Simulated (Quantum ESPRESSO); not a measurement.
# In7GaP8 (In on 88 % of the Ga sites, one arrangement): unfolded bands, part 2 of 5

Wanted: the spectral function A(k,E) of In7GaP8 (In on 88 % of the Ga sites, one arrangement) along the parent's path. Spin–orbit coupling is left out of the bands unless a step names it.

Quantum ESPRESSO 7.5; DFT, LDA, plane waves, ultrasoft GBRV pseudopotentials, scalar-relativistic.

So far, gap on the k-mesh (eV): step 2 (relaxation) 0.441.

The structure was built from a prototype and need not be the compound's stable phase.

### Step 3. Self-consistent run

The self-consistent run comes first.

File scf.in:

```
&control
  calculation = 'scf'
  prefix = 'pes'
  outdir = './tmp'
  pseudo_dir = './pp'
  tprnfor = .true.
  tstress = .true.
/
&system
  ibrav = 0
  nat = 16
  ntyp = 3
  ecutwfc = 40.0
  ecutrho = 200.0
  occupations = 'smearing'
  nbnd = 95
  smearing = 'fd'
  degauss = 0.00147
/
&electrons
  conv_thr = 9.6e-08
  mixing_beta = 0.5
  electron_maxstep = 120
/
ATOMIC_SPECIES
In 114.8180 in_lda_v1.4.uspp.F.UPF
Ga 69.7230 ga_lda_v1.4.uspp.F.UPF
P 30.9738 p_lda_v1.5.uspp.F.UPF
CELL_PARAMETERS angstrom
 0.000000000 5.816751920 5.816751920
 5.816751920 0.000000000 5.816751920
 5.816751920 5.816751920 0.000000000
ATOMIC_POSITIONS crystal
In 0.000226210 -0.000226210 0.000226210
In 0.000226210 -0.000226210 0.499773790
Ga 0.000000000 0.500000000 -0.000000000
In 0.000226210 0.500226210 0.499773790
In 0.499773790 -0.000226210 0.000226210
In 0.500000000 0.000000000 0.500000000
In 0.499773790 0.500226210 0.000226210
In 0.499773790 0.500226210 0.499773790
P 0.119829780 0.140510650 0.119829780
P 0.125204310 0.124931900 0.624931900
P 0.119829780 0.619829780 0.119829780
P 0.119829780 0.619829780 0.640510650
P 0.624931900 0.124931900 0.125204310
P 0.624931900 0.124931900 0.624931900
P 0.640510650 0.619829780 0.119829780
P 0.624931900 0.625204310 0.624931900
K_POINTS automatic
4 4 4 0 0 0
```

The run is started by

```sh
> OMP_NUM_THREADS=1 mpirun -n 8 pw.x -nk 8 -in scf.in > scf.out
```

Log:

```text
[banner, memory and clock lines left out]
Program PWSCF v.7.5 starts

          URL

     Message from routine setup:
     using ibrav=0 with symmetry is DISCOURAGED, use correct ibrav instead

     G-vector sticks info

     bravais-lattice index     =            0
     lattice parameter (alat)  =      15.5451  a.u.
     unit-cell volume          =    2656.2456 (a.u.)^3
     number of atoms/cell      =           16
     number of atomic types    =            3
     number of electrons       =       150.00
     number of Kohn-Sham states=           95
     kinetic-energy cutoff     =      40.0000  Ry
     charge density cutoff     =     200.0000  Ry
     scf convergence threshold =      9.6E-08
     mixing beta               =       0.5000
     number of iterations used =            8  plain     mixing
     Exchange-correlation=  SLA  PZ   NOGX NOGC
                           (   1   1   0   0   0   0   0)

     celldm(1)=  15.545132  celldm(2)=   0.000000  celldm(3)=   0.000000
     celldm(4)=   0.000000  celldm(5)=   0.000000  celldm(6)=   0.000000

     crystal axes: (cart. coord. in units of alat)
               a(1) = (   0.000000   0.707107   0.707107 )
               a(2) = (   0.707107   0.000000   0.707107 )
               a(3) = (   0.707107   0.707107   0.000000 )

     reciprocal axes: (cart. coord. in units 2 pi/alat)
               b(1) = ( -0.707107  0.707107  0.707107 )
               b(2) = (  0.707107 -0.707107  0.707107 )
               b(3) = (  0.707107  0.707107 -0.707107 )

     PseudoPot. # 1 for In read from file:
     ./pp/in_lda_v1.4.uspp.F.UPF
     Pseudo is Ultrasoft + core correction, Zval = 13.0
     Generated by new atomic code, or converted to UPF format
     Using radial grid of  889 points,  6 beta functions with:
                l(1) =   0
                l(2) =   0
                l(3) =   1
                l(4) =   1
                l(5) =   2
                l(6) =   2
     Q(r) pseudized with  6 coefficients,  rinner =    1.400   1.400   1.400
                                                       1.400   1.400

     PseudoPot. # 2 for Ga read from file:
     ./pp/ga_lda_v1.4.uspp.F.UPF
     Pseudo is Ultrasoft + core correction, Zval = 19.0
     Generated by new atomic code, or converted to UPF format
     Using radial grid of  871 points,  6 beta functions with:
                l(1) =   0
                l(2) =   0
                l(3) =   1
                l(4) =   1
                l(5) =   2
                l(6) =   2
     Q(r) pseudized with  8 coefficients,  rinner =    1.250   1.250   1.250
                                                       1.250   1.250

     PseudoPot. # 3 for P  read from file:
     ./pp/p_lda_v1.5.uspp.F.UPF
     Pseudo is Ultrasoft + core correction, Zval =  5.0
     Generated by new atomic code, or converted to UPF format
     Using radial grid of  903 points,  6 beta functions with:
                l(1) =   0
                l(2) =   0
                l(3) =   1
                l(4) =   1
                l(5) =   2
                l(6) =   2
     Q(r) pseudized with  8 coefficients,  rinner =    1.300   1.300   1.300
                                                       1.300   1.300

     atomic species   valence    mass     pseudopotential
     In               13.00   114.81800     In( 1.00)
     Ga               19.00    69.72300     Ga( 1.00)
     P                 5.00    30.97380     P ( 1.00)

     24 Sym. Ops. (no inversion) found (20 have fractional translation)

   Cartesian axes

     site n.     atom                  positions (alat units)
         1        In     tau(   1) = (   0.0000000   0.0003199   0.0000000  )
         2        In     tau(   2) = (   0.3532335   0.3535534   0.0000000  )
         3        Ga     tau(   3) = (   0.3535534   0.0000000   0.3535534  )
         4        In     tau(   4) = (   0.7071068   0.3535534   0.3538733  )
         5        In     tau(   5) = (   0.0000000   0.3535534   0.3532335  )
         6        In     tau(   6) = (   0.3535534   0.7071068   0.3535534  )
         7        In     tau(   7) = (   0.3538733   0.3535534   0.7071068  )
         8        In     tau(   8) = (   0.7071068   0.7067869   0.7071068  )
         9        P      tau(   9) = (   0.1840885   0.1694649   0.1840885  )
        10        P      tau(  10) = (   0.5302338   0.5304264   0.1768730  )
        11        P      tau(  11) = (   0.5230183   0.1694649   0.5230183  )
        12        P      tau(  12) = (   0.8911953   0.5376419   0.5230183  )
        13        P      tau(  13) = (   0.1768730   0.5304264   0.5302338  )
        14        P      tau(  14) = (   0.5302338   0.8837872   0.5302338  )
        15        P      tau(  15) = (   0.5230183   0.5376419   0.8911953  )
        16        P      tau(  16) = (   0.8839798   0.8837872   0.8839798  )

     number of k points=     8  Fermi-Dirac smearing, width (Ry)=  0.0015
                       cart. coord. in units 2pi/alat
        k(    1) = (   0.0000000   0.0000000   0.0000000), wk =   0.0312500
        k(    2) = (   0.1767767   0.1767767  -0.1767767), wk =   0.2500000
        k(    3) = (  -0.3535534  -0.3535534   0.3535534), wk =   0.1250000
        k(    4) = (   0.3535534   0.0000000   0.0000000), wk =   0.1875000
        k(    5) = (  -0.1767767  -0.5303301   0.5303301), wk =   0.7500000
        k(    6) = (   0.0000000  -0.3535534   0.3535534), wk =   0.3750000
        k(    7) = (  -0.7071068   0.0000000   0.0000000), wk =   0.0937500
        k(    8) = (  -0.7071068   0.3535534   0.0000000), wk =   0.1875000

     Dense  grid:   126837 G-vectors     FFT dimensions: (  72,  72,  72)

     Smooth grid:    90777 G-vectors     FFT dimensions: (  64,  64,  64)

     Initial potential from superposition of free atoms

     starting charge     138.4988, renormalised to     150.0000
     Starting wfcs are  107 randomized atomic wfcs

     per-process dynamical memory:   143.2 Mb

     Self-consistent Calculation

     iteration #  1     ecut=    40.00 Ry     beta= 0.50
     Davidson diagonalization with overlap
     ethr =  1.00E-02,  avg # of iterations =  5.1

     total energy              =   -1377.38187849 Ry
     estimated scf accuracy    <     157.45056025 Ry

     iteration #  2     ecut=    40.00 Ry     beta= 0.50
     Davidson diagonalization with overlap
     ethr =  1.00E-02,  avg # of iterations =  8.1

     total energy              =   -1415.59711732 Ry
     estimated scf accuracy    <     530.50049182 Ry

     iteration #  3     ecut=    40.00 Ry     beta= 0.50
     Davidson diagonalization with overlap
[...]
Davidson diagonalization with overlap
     ethr =  1.74E-03,  avg # of iterations =  2.4

     total energy              =   -1471.50244015 Ry
     estimated scf accuracy    <       1.22500264 Ry

     iteration #  6     ecut=    40.00 Ry     beta= 0.50
     Davidson diagonalization with overlap
     ethr =  8.17E-04,  avg # of iterations =  2.0

     total energy              =   -1471.46340579 Ry
     estimated scf accuracy    <       0.22808561 Ry

     iteration #  7     ecut=    40.00 Ry     beta= 0.50
     Davidson diagonalization with overlap
     ethr =  1.52E-04,  avg # of iterations =  8.0

     total energy              =   -1471.50017357 Ry
     estimated scf accuracy    <       0.01147736 Ry

     iteration #  8     ecut=    40.00 Ry     beta= 0.50
     Davidson diagonalization with overlap
     ethr =  7.65E-06,  avg # of iterations =  7.8

     total energy              =   -1471.49971694 Ry
     estimated scf accuracy    <       0.00455870 Ry

     iteration #  9     ecut=    40.00 Ry     beta= 0.50
     Davidson diagonalization with overlap
     ethr =  3.04E-06,  avg # of iterations =  5.1

     total energy              =   -1471.50003147 Ry
     estimated scf accuracy    <       0.00053142 Ry

     iteration # 10     ecut=    40.00 Ry     beta= 0.50
     Davidson diagonalization with overlap
     ethr =  3.54E-07,  avg # of iterations =  5.4

     total energy              =   -1471.50015245 Ry
     estimated scf accuracy    <       0.00024751 Ry

     iteration # 11     ecut=    40.00 Ry     beta= 0.50
     Davidson diagonalization with overlap
     ethr =  1.65E-07,  avg # of iterations =  3.5

     total energy              =   -1471.50019599 Ry
     estimated scf accuracy    <       0.00001802 Ry

     iteration # 12     ecut=    40.00 Ry     beta= 0.50
     Davidson diagonalization with overlap
     ethr =  1.20E-08,  avg # of iterations =  4.9

     total energy              =   -1471.50020053 Ry
     estimated scf accuracy    <       0.00000295 Ry

     iteration # 13     ecut=    40.00 Ry     beta= 0.50
     Davidson diagonalization with overlap
     ethr =  1.97E-09,  avg # of iterations =  3.2

     total energy              =   -1471.50020087 Ry
     estimated scf accuracy    <       0.00000032 Ry

     iteration # 14     ecut=    40.00 Ry     beta= 0.50
     Davidson diagonalization with overlap
     ethr =  2.12E-10,  avg # of iterations =  4.2

     End of self-consistent calculation

          k = 0.0000 0.0000 0.0000 ( 11311 PWs)   bands (ev):

   -87.0302 -87.0302 -87.0302  -7.9206  -7.9206  -7.9206  -7.8363  -7.8363
    -7.5444  -7.5444  -7.5444  -7.4979  -7.4299  -7.4299  -7.4299  -7.3523
    -7.3523  -7.3523  -7.3251  -7.3251  -7.3251  -7.3146  -7.3146  -7.2739
    -7.2739  -7.2739  -7.2705  -7.2532  -7.2532  -7.2532  -7.2420  -7.2420
    -7.2024  -7.2024  -7.2010  -7.2010  -7.2010  -7.1883  -7.1883  -7.1883
    -7.1647  -7.1596  -7.1596  -4.8810  -3.1390  -3.0740  -3.0740  -3.0740
    -2.3830  -2.3830  -2.3830   0.4050   0.8889   0.8889   0.8889   0.9022
     0.9187   0.9187   4.3219   4.3219   4.3219   4.4382   4.4382   4.4382
     5.6592   5.6592   5.6592   5.8299   5.8299   5.8299   5.8881   5.8881
     6.7900   6.7900   6.7900   7.2314   7.9562   8.1207   8.1207   8.1207
     8.4076   8.4076   8.4076   8.8027   8.8027   8.9607  10.7035  10.7035
    10.7035  11.3752  11.3752  11.4447  11.4447  11.4447  11.6046

          k = 0.1768 0.1768-0.1768 ( 11393 PWs)   bands (ev):

   -87.0303 -87.0303 -87.0303  -7.9198  -7.9198  -7.9196  -7.8361  -7.8361
    -7.5341  -7.5341  -7.5326  -7.4939  -7.4305  -7.4305  -7.4266  -7.3661
    -7.3461  -7.3461  -7.3238  -7.3238  -7.3148  -7.3122  -7.3122  -7.2831
    -7.2763  -7.2763  -7.2650  -7.2650  -7.2607  -7.2605  -7.2354  -7.2354
    -7.2126  -7.2047  -7.2047  -7.2028  -7.2028  -7.1969  -7.1969  -7.1867
[...]
10.9883  11.0725  11.1026  11.1027  11.5452  11.5452  11.9813

          k =-0.3536-0.3536 0.3536 ( 11348 PWs)   bands (ev):

[...]
11.1935  11.3834  11.3834  11.5373  11.5374  11.6758  12.1920

          k = 0.3536 0.0000 0.0000 ( 11346 PWs)   bands (ev):

[...]
11.2703  11.2703  11.3105  11.4796  11.4799  11.7538  11.8301

          k =-0.1768-0.5303 0.5303 ( 11354 PWs)   bands (ev):

[...]
11.1114  11.4447  11.5833  11.6009  11.8505  11.9453  12.0527

          k = 0.0000-0.3536 0.3536 ( 11362 PWs)   bands (ev):

[...]
10.9364  11.0241  11.0992  11.1586  11.7975  12.1993  12.2829

          k =-0.7071 0.0000 0.0000 ( 11358 PWs)   bands (ev):

[...]
11.6632  11.7810  11.8492  11.9354  12.0576  12.0577  12.3643

          k =-0.7071 0.3536 0.0000 ( 11352 PWs)   bands (ev):

[...]
-7.2974  -7.2834  -7.2822  -7.2807  -7.2655  -7.2353  -7.2269  -7.2223
    -7.2204  -7.2200  -7.2199  -7.2096  -7.2044  -7.2012  -7.2002  -7.1895
    -7.1889  -7.1730  -7.1718  -3.8975  -3.7231  -3.7159  -3.6910  -2.6363
    -2.6317  -2.6016  -2.5384   0.8891   1.2430   1.2713   1.3002   2.6148
     2.6878   2.8333   2.8676   3.4011   3.4012   3.4378   3.4750   4.5454
     4.5682   4.7473   4.7529   4.7867   4.8086   4.8127   4.8451   5.6135
     5.6844   5.7148   5.7522   9.5658   9.7603   9.7766   9.8692  10.0656
    10.1106  10.1804  10.1955  10.1965  10.2360  10.2612  10.3223  11.3460
    11.4571  11.5729  11.5907  11.7372  11.8071  11.9327  11.9841

     the Fermi energy is     7.0217 ev

!    total energy              =   -1471.50020096 Ry
     estimated scf accuracy    <       0.00000001 Ry
     smearing contrib. (-TS)   =      -0.00000003 Ry
     internal energy E=F+TS    =   -1471.50020093 Ry

     The total energy is F=E-TS. E is the sum of the following terms:
     one-electron contribution =    -819.89118083 Ry
     hartree contribution      =     502.12750452 Ry
     xc contribution           =    -355.62152302 Ry
     ewald contribution        =    -798.11500160 Ry

     convergence has been achieved in  14 iterations

     Forces acting on atoms (cartesian axes, Ry/au):

     atom    1 type  1   force =    -0.00000000    0.00050813    0.00000000
     atom    2 type  1   force =    -0.00050813   -0.00000000    0.00000000
     atom    3 type  2   force =    -0.00000000    0.00000000   -0.00000000
     atom    4 type  1   force =     0.00000000   -0.00000000    0.00050813
     atom    5 type  1   force =     0.00000000   -0.00000000   -0.00050813
     atom    6 type  1   force =     0.00000000    0.00000000    0.00000000
     atom    7 type  1   force =     0.00050813   -0.00000000    0.00000000
     atom    8 type  1   force =    -0.00000000   -0.00050813    0.00000000
     atom    9 type  3   force =     0.00020040   -0.00020040    0.00020040
     atom   10 type  3   force =     0.00009489   -0.00009489   -0.00009489
     atom   11 type  3   force =    -0.00020040   -0.00020040   -0.00020040
     atom   12 type  3   force =     0.00020040    0.00020040   -0.00020040
     atom   13 type  3   force =    -0.00009489   -0.00009489    0.00009489
     atom   14 type  3   force =     0.00009489    0.00009489    0.00009489
     atom   15 type  3   force =    -0.00020040    0.00020040    0.00020040
     atom   16 type  3   force =    -0.00009489    0.00009489   -0.00009489

     Total force =     0.001463     Total SCF correction =     0.000156
     SCF correction compared to forces is large: reduce conv_thr to get better values

     Computing stress (Cartesian axis) and pressure

          total   stress  (Ry/bohr**3)                   (kbar)     P=      -21.67
  -0.00014729   0.00000000  -0.00000000          -21.67        0.00       -0.00
   0.00000000  -0.00014729  -0.00000000            0.00      -21.67       -0.00
  -0.00000000  -0.00000000  -0.00014729           -0.00       -0.00      -21.67

     XML data file, charge density, pseudopotentials, collected wavefunctions

                                        0.00s GPU  (      77 calls)
```

Run time: 49 s. Hardware: 8 MPI ranks of Arm Neoverse V2, shared host; 6.5 min of CPU time.

This step gave:

| Quantity | Value |
| --- | --- |
| free energy | -20020.7802 eV |
| pressure | -2.167 GPa |
| gap on the k-mesh | 0.4413 eV |

At this level the gap is 0.44 eV on the k-mesh of the self-consistent run, which can miss the band edges.

(Continued in part 3 of 5.)

[Logs are printed without paths, hosts, clocks, repeated set-up lines and the standing remarks that a program may print on its own settings, such as how far it seeks lower states.]

[Hosts, paths, dates, database ids (printed as entryN), source tags and the programs' standing remarks are cut or masked in the printed files.]

[Maps of the electrostatic potential energy from the unnamed code leave out the sawtooth potential of an applied field or a dipole correction, so their vacuum need not be flat; work functions include it.]
